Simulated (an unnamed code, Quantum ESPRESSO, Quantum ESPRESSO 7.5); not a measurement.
# graphene, 3×3 cell, one C replaced by Si: simulated STM images

What would a tunnelling microscope show on graphene, 3×3 cell, one C replaced by Si at either bias?

Method: plane-wave DFT, LDA, GBRV ultrasoft pseudopotentials (geometry and cross-check by the unnamed code with PAW datasets; geometry under PBE), in Quantum ESPRESSO 7.5.

## Step 1: Starting point

The cell holds 18 atoms: 1 Si and 17 C. Cell: a = 7.401 Å, b = 7.401 Å, c = 15.000 Å, α = 90.0°, β = 90.0°, γ = 120.0°. It derives from C. Vacuum lies along c.

## Step 2: Relaxation with the unnamed code

A relaxation in the unnamed code fixes the structure of this slab for the runs on it.

File input.yaml:

```yaml
crystal:
  lattice:
    - [7.401, 0.0, 0.0]
    - [-3.7005, 6.4094540134, 0.0]
    - [0.0, 0.0, 15.0]
  atoms:
    - { symbol: Si, position: [0.2222222222, 0.1111111111, 0.5] }
    - { symbol: C, position: [0.2222222222, 0.4444444444, 0.5] }
    - { symbol: C, position: [0.2222222222, 0.7777777778, 0.5] }
    - { symbol: C, position: [0.5555555556, 0.1111111111, 0.5] }
    - { symbol: C, position: [0.5555555556, 0.4444444444, 0.5] }
    - { symbol: C, position: [0.5555555556, 0.7777777778, 0.5] }
    - { symbol: C, position: [0.8888888889, 0.1111111111, 0.5] }
    - { symbol: C, position: [0.8888888889, 0.4444444444, 0.5] }
    - { symbol: C, position: [0.8888888889, 0.7777777778, 0.5] }
    - { symbol: C, position: [0.1111111111, 0.2222222222, 0.5] }
    - { symbol: C, position: [0.1111111111, 0.5555555556, 0.5] }
    - { symbol: C, position: [0.1111111111, 0.8888888889, 0.5] }
    - { symbol: C, position: [0.4444444444, 0.2222222222, 0.5] }
    - { symbol: C, position: [0.4444444444, 0.5555555556, 0.5] }
    - { symbol: C, position: [0.4444444444, 0.8888888889, 0.5] }
    - { symbol: C, position: [0.7777777778, 0.2222222222, 0.5] }
    - { symbol: C, position: [0.7777777778, 0.5555555556, 0.5] }
    - { symbol: C, position: [0.7777777778, 0.8888888889, 0.5] }
kpoints:
  mp_grid: { grid: [4, 4, 1] }
hamiltonian:
  xc: pbe
scf:
  occupations: { method: fermi_dirac, width: 0.05 }
  convergence: { dr2_threshold: 1.0e-08 }
relax:
  f_tol: 0.02
output:
  write_potential: true
  write_density: true
  volumetric_format: npy
```

The run is started by

```bash
> dft run input.yaml --threads 2 --pin off --max-ram 4096MiB --backend cpu --events-out ev --progress --plain --runs-dir out
```

Numbers of over 12 decimals in the logs are rounded to 6 here.

Output:

```text
Engine: dft, aarch64-unknown-linux-gnu
Pseudopotentials: kind: paw
Pseudopotential: Si, paw, valence charge 4, recommended cutoff 420 eV (normal), Si.paw
Pseudopotential: C, paw, valence charge 4, recommended cutoff 420 eV (normal), C.paw
Functional definition: PBE
  parameter kappa = 0.804
  parameter beta = 0.066725
  exchange = pbe_x(kappa = kappa, mu = beta*pi^2/3)
  correlation = pbe_c(beta = beta)
Crystal: 18 atoms, lattice volume = 711.546 Å³
Basis set: ecut = 420 eV, 13875 PW (Γ), exchange–correlation on 100×100×216 points (8 copies of the dense FFT grid, shifted against one another)
Bands: 54, of which v1, the nominal top of the filled ones, is band 36 counted from 1 (35 counted from 0)
Symmetry: 12 space group operations
Space group: P-6m2 (ITA 187), of the structure as read, at distance tolerance 8.9e-5 Å
k-points: 4 of 16 (time reversal used)
Non-local potential: Si, projectors of the file, l = 0: 2, l = 1: 2, l = 2: 2
Non-local potential: C, projectors of the file, l = 0: 2, l = 1: 2, l = 2: 1
PAW form: soft (Blöchl's): semilocal exchange-correlation on the pseudo side does not see the compensation charge
PAW one-centre angular grid: Si, 110 points (default); XC on 64 Gauss nodes
PAW one-centre angular grid: C, 110 points (default); XC on 64 Gauss nodes
Initial density: superposition of atomic densities (neutral atoms: chi_scale 0, normalization atom), corrected by the library's trained network
Initial wavefunctions: pseudopotential atomic-orbital guess
Functional: x = pbe(κ = 0.804, μ = 0.219515), c = pbe(β = 0.066725)
SCF iter   1: F=—  HF=-4890.334825 eV  |F-HF|=—  |Δ(HF+E_count)|=         —  Δρ=4.28e-3  dr2=1.54e-1  ethr=1.77e-3  ⟨swp⟩=16.5  Hψ=1695  notcnv=0  defer=25
preconditioner: auto → Resta (q_TF=auto, 1.862 Å⁻¹)  ε∞=1.7  [insulator: Δε(μ)=0.213 eV  Ē_g=13.706 eV  σ=0.050 eV  W_gap=0.78  n_scr=68 (ndim 8)  ℏωp=11.8 eV  f_vac=0.726  D(μ)=0.66/eV (n_scr^D=0)  ε∞_Penn≈1.7  vacuum switching on, ρ_ref=1.4e-2 e/Å³]
SCF iter   2: F=—  HF=-4890.310269 eV  |F-HF|=—  |Δ(HF+E_count)|=   2.46e-2  Δρ=1.75e-3  dr2=1.91e-2  ethr=2.14e-4  ⟨swp⟩=2.2  Hψ=402  notcnv=0  defer=45
preconditioner: auto → LDOS  [insulator: Δε(μ)=0.122 eV  Ē_g=13.672 eV  σ=0.050 eV  W_gap=0.53  n_scr=68 (ndim 8)  ℏωp=11.8 eV  f_vac=0.730  D(μ)=1.20/eV (n_scr^D=2)  ε∞_Penn≈1.7  β→1.0]
SCF iter   3: F=—  HF=-4890.313144 eV  |F-HF|=—  |Δ(HF+E_count)|=   2.88e-3  Δρ=5.68e-4  dr2=2.88e-3  ethr=2.66e-5  ⟨swp⟩=2.8  Hψ=342  notcnv=0  defer=45
SCF iter   4: F=—  HF=-4890.314618 eV  |F-HF|=—  |Δ(HF+E_count)|=   1.47e-3  Δρ=2.70e-4  dr2=6.34e-4  ethr=3.99e-6  ⟨swp⟩=2.5  Hψ=320  notcnv=0  defer=45
SCF iter   5: F=—  HF=-4890.314868 eV  |F-HF|=—  |Δ(HF+E_count)|=   2.50e-4  Δρ=5.50e-5  dr2=2.37e-5  ethr=8.80e-7  ⟨swp⟩=2.2  Hψ=315  notcnv=0  defer=45
SCF iter   6: F=—  HF=-4890.315055 eV  |F-HF|=—  |Δ(HF+E_count)|=   1.87e-4  Δρ=2.06e-5  dr2=2.33e-6  ethr=3.29e-8  ⟨swp⟩=2.8  Hψ=364  notcnv=0  defer=45
SCF iter   7: F=—  HF=-4890.315066 eV  |F-HF|=—  |Δ(HF+E_count)|=   1.10e-5  Δρ=4.58e-6  dr2=1.02e-7  ethr=3.23e-9  ⟨swp⟩=2.5  Hψ=327  notcnv=0  defer=45
SCF iter   8: F=-4890.315067 eV  HF=-4890.315067 eV  |F-HF|=1.50e-7  |Δ(HF+E_count)|=   9.48e-7  Δρ=1.33e-6  dr2=7.82e-9  ethr=1.39e-11  ⟨swp⟩=9.8  Hψ=1366  notcnv=0
SCF 1 converged in 8 iterations: F = -4890.315067 eV  dr2 = 7.82e-9
  greatest PAW one-centre occupation: 0.873 electrons in one spin orbital (limit 2), on the Si atom at site 0 (counted from 0), in its partial waves of l = 0
relax step   1: F+E_penalty+E_count = -4890.31506724 eV  Δ(F+E_penalty+E_count) = +0.000e0 eV  max|allowed force component| = 2.169e1 eV/Å  Δτ_max = 0.0000 Å  (8 SCF iters, accepted)
Initial density: handed on by an earlier stage of this run
Initial wavefunctions: those handed on with the density
iter 1 solved again at ethr=1.91e-3 eV; its pass at ethr=3.10e-3 eV (dr2=1.38e0 eV) is discarded
SCF iter   1: F=—  HF=-4895.776423 eV  |F-HF|=—  |Δ(HF+E_count)|=         —  Δρ=1.21e-2  dr2=1.38e0  ethr=1.91e-3  ⟨swp⟩=1.0  Hψ=835  notcnv=0  defer=41
preconditioner: auto → LDOS  [insulator: Δε(μ)=0.850 eV  Ē_g=13.794 eV  σ=0.050 eV  W_gap=0.52  n_scr=68 (ndim 8)  ℏωp=11.8 eV  f_vac=0.733  D(μ)=1.34/eV (n_scr^D=2)  ε∞_Penn≈1.7  β→1.0]
SCF iter   2: F=—  HF=-4895.790672 eV  |F-HF|=—  |Δ(HF+E_count)|=   1.42e-2  Δρ=1.02e-2  dr2=1.46e0  ethr=1.91e-3  ⟨swp⟩=4.2  Hψ=445  notcnv=0  defer=41
preconditioner: auto → Resta (q_TF=auto, 1.862 Å⁻¹)  ε∞=1.7  [insulator: Δε(μ)=0.334 eV  Ē_g=13.740 eV  σ=0.050 eV  W_gap=0.93  n_scr=68 (ndim 8)  ℏωp=11.8 eV  f_vac=0.732  D(μ)=0.23/eV (n_scr^D=0)  ε∞_Penn≈1.7  vacuum switching on, ρ_ref=1.4e-2 e/Å³  β→0.5]
SCF iter   3: F=—  HF=-4895.340178 eV  |F-HF|=—  |Δ(HF+E_count)|=   4.50e-1  Δρ=1.65e-3  dr2=9.68e-3  ethr=1.91e-3  ⟨swp⟩=3.0  Hψ=391  notcnv=0  defer=41
SCF iter   4: F=—  HF=-4895.340453 eV  |F-HF|=—  |Δ(HF+E_count)|=   2.75e-4  Δρ=7.84e-4  dr2=2.44e-3  ethr=1.34e-5  ⟨swp⟩=2.0  Hψ=350  notcnv=0  defer=41
SCF iter   5: F=—  HF=-4895.340584 eV  |F-HF|=—  |Δ(HF+E_count)|=   1.31e-4  Δρ=1.21e-4  dr2=5.46e-5  ethr=3.39e-6  ⟨swp⟩=2.0  Hψ=319  notcnv=0  defer=41
SCF iter   6: F=—  HF=-4895.340670 eV  |F-HF|=—  |Δ(HF+E_count)|=   8.54e-5  Δρ=4.36e-5  dr2=8.67e-6  ethr=7.58e-8  ⟨swp⟩=2.0  Hψ=314  notcnv=0  defer=41
SCF iter   7: F=—  HF=-4895.340683 eV  |F-HF|=—  |Δ(HF+E_count)|=   1.30e-5  Δρ=1.09e-5  dr2=4.47e-7  ethr=1.20e-8  ⟨swp⟩=2.0  Hψ=335  notcnv=0  defer=41
SCF iter   8: F=—  HF=-4895.340683 eV  |F-HF|=—  |Δ(HF+E_count)|=   4.39e-7  Δρ=2.60e-6  dr2=2.85e-8  ethr=6.21e-10  ⟨swp⟩=2.2  Hψ=325  notcnv=0  defer=41
SCF iter   9: F=—  HF=-4895.340683 eV  |F-HF|=—  |Δ(HF+E_count)|=   1.12e-7  Δρ=1.03e-6  dr2=1.42e-8  ethr=1.39e-11  ⟨swp⟩=9.0  Hψ=1337  notcnv=0
SCF iter  10: F=-4895.340683 eV  HF=-4895.340683 eV  |F-HF|=1.56e-9  |Δ(HF+E_count)|=  9.75e-10  Δρ=3.22e-7  dr2=7.36e-10  ethr=1.39e-11  ⟨swp⟩=9.0  Hψ=1221  notcnv=0
SCF 2 converged in 10 iterations: F = -4895.340683 eV  dr2 = 7.36e-10
  greatest PAW one-centre occupation: 0.791 electrons in one spin orbital (limit 2), on the Si atom at site 0 (counted from 0), in its partial waves of l = 0
relax step   2: F+E_penalty+E_count = -4895.34068308 eV  Δ(F+E_penalty+E_count) = -5.026e0 eV  max|allowed force component| = 8.446e0 eV/Å  Δτ_max = 0.1136 Å  (10 SCF iters, accepted)
iter 1 solved again at ethr=8.46e-4 eV; its pass at ethr=3.10e-3 eV (dr2=6.09e-1 eV) is discarded
SCF iter   1: F=—  HF=-4896.696238 eV  |F-HF|=—  |Δ(HF+E_count)|=         —  Δρ=8.30e-3  dr2=6.11e-1  ethr=8.46e-4  ⟨swp⟩=1.0  Hψ=811  notcnv=0  defer=41
preconditioner: auto → LDOS  [insulator: Δε(μ)=0.900 eV  Ē_g=13.796 eV  σ=0.050 eV  W_gap=0.51  n_scr=68 (ndim 8)  ℏωp=11.8 eV  f_vac=0.732  D(μ)=1.28/eV (n_scr^D=2)  ε∞_Penn≈1.7  β→1.0]
SCF iter   2: F=—  HF=-4896.735800 eV  |F-HF|=—  |Δ(HF+E_count)|=   3.96e-2  Δρ=7.46e-3  dr2=7.63e-1  ethr=8.46e-4  ⟨swp⟩=3.8  Hψ=430  notcnv=0  defer=41
SCF iter   3: F=—  HF=-4896.491455 eV  |F-HF|=—  |Δ(HF+E_count)|=   2.44e-1  Δρ=9.08e-4  dr2=4.83e-3  ethr=8.46e-4  ⟨swp⟩=3.0  Hψ=415  notcnv=0  defer=41
SCF iter   4: F=—  HF=-4896.491207 eV  |F-HF|=—  |Δ(HF+E_count)|=   2.48e-4  Δρ=3.04e-4  dr2=4.78e-4  ethr=6.70e-6  ⟨swp⟩=2.0  Hψ=346  notcnv=0  defer=41
SCF iter   5: F=—  HF=-4896.491137 eV  |F-HF|=—  |Δ(HF+E_count)|=   7.01e-5  Δρ=7.00e-5  dr2=1.63e-5  ethr=6.64e-7  ⟨swp⟩=2.0  Hψ=321  notcnv=0  defer=41
SCF iter   6: F=—  HF=-4896.491166 eV  |F-HF|=—  |Δ(HF+E_count)|=   2.86e-5  Δρ=1.98e-5  dr2=2.29e-6  ethr=2.27e-8  ⟨swp⟩=2.0  Hψ=314  notcnv=0  defer=41
SCF iter   7: F=—  HF=-4896.491181 eV  |F-HF|=—  |Δ(HF+E_count)|=   1.56e-5  Δρ=7.22e-6  dr2=5.14e-7  ethr=3.18e-9  ⟨swp⟩=2.0  Hψ=358  notcnv=0  defer=41
SCF iter   8: F=—  HF=-4896.491181 eV  |F-HF|=—  |Δ(HF+E_count)|=   1.96e-7  Δρ=1.81e-6  dr2=2.17e-8  ethr=7.14e-10  ⟨swp⟩=2.0  Hψ=283  notcnv=0  defer=41
SCF iter   9: F=-4896.491182 eV  HF=-4896.491182 eV  |F-HF|=5.10e-8  |Δ(HF+E_count)|=   2.31e-7  Δρ=4.66e-7  dr2=1.17e-9  ethr=1.39e-11  ⟨swp⟩=9.0  Hψ=1303  notcnv=0
SCF 3 converged in 9 iterations: F = -4896.491182 eV  dr2 = 1.17e-9
  greatest PAW one-centre occupation: 0.738 electrons in one spin orbital (limit 2), on the Si atom at site 0 (counted from 0), in its partial waves of l = 0
relax step   3: F+E_penalty+E_count = -4896.49118178 eV  Δ(F+E_penalty+E_count) = -1.150e0 eV  max|allowed force component| = 3.575e-1 eV/Å  Δτ_max = 0.0957 Å  (9 SCF iters, accepted)
[...]
relax step   4: F+E_penalty+E_count = -4896.49569841 eV  Δ(F+E_penalty+E_count) = -4.517e-3 eV  max|allowed force component| = 1.536e-1 eV/Å  Δτ_max = 0.0072 Å  (7 SCF iters, accepted)
SCF iter   1: F=—  HF=-4896.497057 eV  |F-HF|=—  |Δ(HF+E_count)|=         —  Δρ=3.35e-4  dr2=8.41e-4  ethr=1.17e-5  ⟨swp⟩=2.5  Hψ=434  notcnv=0  defer=41
preconditioner: auto → LDOS  [insulator: Δε(μ)=0.820 eV  Ē_g=13.769 eV  σ=0.050 eV  W_gap=0.57  n_scr=68 (ndim 8)  ℏωp=11.8 eV  f_vac=0.732  D(μ)=1.51/eV (n_scr^D=2)  ε∞_Penn≈1.7  β→1.0]
SCF iter   2: F=—  HF=-4896.497008 eV  |F-HF|=—  |Δ(HF+E_count)|=   4.90e-5  Δρ=2.74e-4  dr2=9.01e-4  ethr=1.17e-6  ⟨swp⟩=3.0  Hψ=423  notcnv=0  defer=41
SCF iter   3: F=—  HF=-4896.496841 eV  |F-HF|=—  |Δ(HF+E_count)|=   1.67e-4  Δρ=1.08e-4  dr2=1.19e-4  ethr=1.17e-6  ⟨swp⟩=2.0  Hψ=328  notcnv=0  defer=41
SCF iter   4: F=—  HF=-4896.496815 eV  |F-HF|=—  |Δ(HF+E_count)|=   2.61e-5  Δρ=1.12e-5  dr2=1.35e-6  ethr=1.66e-7  ⟨swp⟩=2.0  Hψ=296  notcnv=0  defer=41
SCF iter   5: F=—  HF=-4896.496869 eV  |F-HF|=—  |Δ(HF+E_count)|=   5.36e-5  Δρ=3.89e-6  dr2=9.56e-8  ethr=1.88e-9  ⟨swp⟩=2.0  Hψ=311  notcnv=0  defer=41
SCF iter   6: F=-4896.496869 eV  HF=-4896.496869 eV  |F-HF|=1.41e-7  |Δ(HF+E_count)|=   2.23e-7  Δρ=8.42e-7  dr2=4.87e-9  ethr=1.39e-11  ⟨swp⟩=9.8  Hψ=1346  notcnv=0
SCF 5 converged in 6 iterations: F = -4896.496869 eV  dr2 = 4.87e-9
  greatest PAW one-centre occupation: 0.737 electrons in one spin orbital (limit 2), on the Si atom at site 0 (counted from 0), in its partial waves of l = 0
relax step   5: F+E_penalty+E_count = -4896.49686911 eV  Δ(F+E_penalty+E_count) = -1.171e-3 eV  max|allowed force component| = 3.899e-3 eV/Å  Δτ_max = 0.0022 Å  (6 SCF iters, accepted)
NSCF: frozen V_eff on 4 k-points
the band table was solved once a step of the walk had ended and its energy, with any forces and stress, was formed, with the checks that follow a solve (1954 applications of the Hamiltonian). They found nothing against the state; the energy, forces and stress were not computed again (output.eigenvalues in the input reference)
WARN: The input density's exchange-correlation potential varies sharply where the density is thin. Do not read a vacuum level from v_tot or v_xc, or from such a field of the output density. On a cell that repeats whose density bears no net charge and no dipole along the vacuum's axis use v_es (v_loc + v_h of the components); under efield.dipole_correction with no amplitude use v_es + v_field, which holds any external [...]
SCF converged after 6 iterations
Free energy (F): -4896.496869 eV
Harris-Foulkes:  -4896.496869 eV  (|F-HF|=1.41e-7)
Internal energy: -4896.485848 eV  (E = F + TS)
E sigma→0 (E₀):  -4896.491359 eV
Entropy (-TS):   -0.011021 eV (-0.612 meV/atom)
Fermi energy:    -1.530248 eV
--- Per-component energies (eV) ---
  E_band       = -755.015489
  E_kinetic    = 1626.045574
  E_local      = -21270.601816  (includes V_loc(G=0)·N_el)
  E_nonlocal   = 502.556949
  E_hartree    = 9790.289557
  E_xc         = -882.226605
  E_vxc        = -1071.049191  (∫ρ·V_xc dr)
  E_paw        = -2205.620295  (= ΣΔE_a)
  E_vpaw       = -122.546576  (= ΣTr[D̂ρ^β])
  E_aug_tail   = 0.000145  (compensation charges beyond the density's cutoff)
  E_ewald      = 7543.070643
  E_smearing   = -0.011021  (= −TS)
  E_closure    = -0.000000  (closes the sum)
  Σ components = -4896.496869   (vs F -4896.496869, Δ=0.00e0)
--- Forces (eV/Å), atoms counted from 1 ---
  atom   1  Si     0.00000000    -0.00000000     0.00000000
  atom   2  C     -0.00035141     0.00125086     0.00000000
  atom   3  C      0.00090757    -0.00092976     0.00000000
  atom   4  C      0.00125898    -0.00032110     0.00000000
  atom   5  C      0.00035141     0.00125086     0.00000000
  atom   6  C     -0.00000000    -0.00000000     0.00000000
  atom   7  C     -0.00125898    -0.00032110     0.00000000
  atom   8  C      0.00000000    -0.00000000     0.00000000
  atom   9  C     -0.00090757    -0.00092976     0.00000000
  atom  10  C      0.00076541    -0.00044191    -0.00000000
  atom  11  C      0.00337668     0.00194953    -0.00000000
  atom  12  C     -0.00000000     0.00088382    -0.00000000
  atom  13  C     -0.00076541    -0.00044191    -0.00000000
  atom  14  C     -0.00000000     0.00249767    -0.00000000
  atom  15  C      0.00216304    -0.00124883    -0.00000000
  atom  16  C     -0.00000000    -0.00389905    -0.00000000
  atom  17  C     -0.00337668     0.00194953    -0.00000000
  atom  18  C     -0.00216304    -0.00124883    -0.00000000
  max |Σ_I F_I| component: 3.30e-17 eV/Å
--- Band table (eV) ---
  k-point 0: bands = [... 32 lower, -3.5466, -3.5466, -1.6232, -1.5438, -1.5438, -0.7254, 1.4333, 2.4172, ... 14 higher]
  k-point 1: bands = [... 32 lower, -4.1632, -3.7608, -2.9960, -2.4101, -0.2306, 0.0817, 1.3489, 1.6477, ... 14 higher]
  k-point 2: bands = [... 32 lower, -4.2409, -4.1123, -4.0026, -2.9938, 0.1970, 0.9175, 0.9338, 1.1466, ... 14 higher]
  k-point 3: bands = [... 32 lower, -4.1468, -4.1195, -3.7206, -2.7668, -0.0462, 0.4924, 0.6051, 1.4682, ... 14 higher]
--- Relaxed structure (5 steps of the walk, 5 accepted, 0 SCFs on fresh bases) ---
  F+E_penalty+E_count = -4896.49686911 eV   max|allowed force component| = 3.899e-3 eV/Å
  atoms:
    - { symbol: Si, position: [0.222222, 0.111111, 0.500000] }
    - { symbol: C, position: [0.222098, 0.451828, 0.500000] }
    - { symbol: C, position: [0.222098, 0.770270, 0.500000] }
    - { symbol: C, position: [0.563063, 0.111235, 0.500000] }
    - { symbol: C, position: [0.563063, 0.451828, 0.500000] }
    - { symbol: C, position: [0.555556, 0.777778, 0.500000] }
    - { symbol: C, position: [0.881505, 0.111235, 0.500000] }
    - { symbol: C, position: [0.888889, 0.444444, 0.500000] }
    - { symbol: C, position: [0.881505, 0.770270, 0.500000] }
    - { symbol: C, position: [0.094679, 0.238655, 0.500000] }
    - { symbol: C, position: [0.110637, 0.555318, 0.500000] }
    - { symbol: C, position: [0.094679, 0.856024, 0.500000] }
    - { symbol: C, position: [0.477309, 0.238655, 0.500000] }
    - { symbol: C, position: [0.445094, 0.556856, 0.500000] }
    - { symbol: C, position: [0.445094, 0.888239, 0.500000] }
    - { symbol: C, position: [0.778015, 0.222697, 0.500000] }
    - { symbol: C, position: [0.778015, 0.555318, 0.500000] }
    - { symbol: C, position: [0.776478, 0.888239, 0.500000] }
```

It took 25 s on 2 threads of Arm Neoverse V2, shared host; peak memory 0.8 GiB; 48 s of CPU time.

The steps of the relaxation:

| step | energy less that of the first step (eV) | largest force component (eV/Å) |
| --- | --- | --- |
| 1 | 0.0000 | 21.6904 |
| 2 | -5.0256 | 8.4456 |
| 3 | -6.1761 | 0.3575 |
| 4 | -6.1806 | 0.1536 |
| 5 | -6.1818 | 0.0039 |

Forces are held to the 12 operations that the run works with; a distortion that breaks them can't arise in this run.

The atoms that moved most (Å):

| atom | dx | dy | dz | length |
| --- | --- | --- | --- | --- |
| C13 | 0.182 | 0.105 | 0.000 | 0.211 |
| C10 | -0.182 | 0.105 | 0.000 | 0.211 |
| C12 | 0.000 | -0.211 | 0.000 | 0.211 |
| C4 | 0.055 | 0.001 | 0.000 | 0.055 |
| C5 | 0.028 | 0.047 | 0.000 | 0.055 |
| C7 | -0.055 | 0.001 | 0.000 | 0.055 |
| C2 | -0.028 | 0.047 | 0.000 | 0.055 |
| C9 | -0.027 | -0.048 | 0.000 | 0.055 |

The relaxed structure:

```cif
data_structure
_symmetry_space_group_name_H-M 'P 1'
_symmetry_Int_Tables_number 1
_cell_length_a 7.4010
_cell_length_b 7.4010
_cell_length_c 15.0000
_cell_angle_alpha 90.000
_cell_angle_beta 90.000
_cell_angle_gamma 120.000
_cell_volume 711.55
loop_
_atom_site_label
_atom_site_type_symbol
_atom_site_fract_x
_atom_site_fract_y
_atom_site_fract_z
_atom_site_occupancy
Si1 Si 0.22222 0.11111 0.50000 1
C2 C 0.22210 0.45183 0.50000 1
C3 C 0.22210 0.77027 0.50000 1
C4 C 0.56306 0.11124 0.50000 1
C5 C 0.56306 0.45183 0.50000 1
C6 C 0.55556 0.77778 0.50000 1
C7 C 0.88151 0.11124 0.50000 1
C8 C 0.88889 0.44444 0.50000 1
C9 C 0.88151 0.77027 0.50000 1
C10 C 0.09468 0.23865 0.50000 1
C11 C 0.11064 0.55532 0.50000 1
C12 C 0.09468 0.85602 0.50000 1
C13 C 0.47731 0.23865 0.50000 1
C14 C 0.44509 0.55686 0.50000 1
C15 C 0.44509 0.88824 0.50000 1
C16 C 0.77802 0.22270 0.50000 1
C17 C 0.77802 0.55532 0.50000 1
C18 C 0.77648 0.88824 0.50000 1
```

The relaxation lowers the energy by 343 meV an atom.

Numbers from this step:

| Property | Result |
| --- | --- |
| free energy | -4896.4969 eV |
| energy at zero smearing | -4896.4914 eV |
| smearing term TS | 0.01102 eV |
| Fermi energy | -1.530 eV |
| symmetry operations | 12 |

(Part 1 of 4 ends here.)

[Logs are printed without paths, hosts, clocks, repeated set-up lines and the standing remarks that a program may print on its own settings, such as how far it seeks lower states.]

[Hosts, paths, dates, database ids (printed as entryN), source tags and the programs' standing remarks are cut or masked in the printed files.]

[Maps of the electrostatic potential energy from the unnamed code leave out the sawtooth potential of an applied field or a dipole correction, so their vacuum need not be flat; planar profiles and work functions include it.]
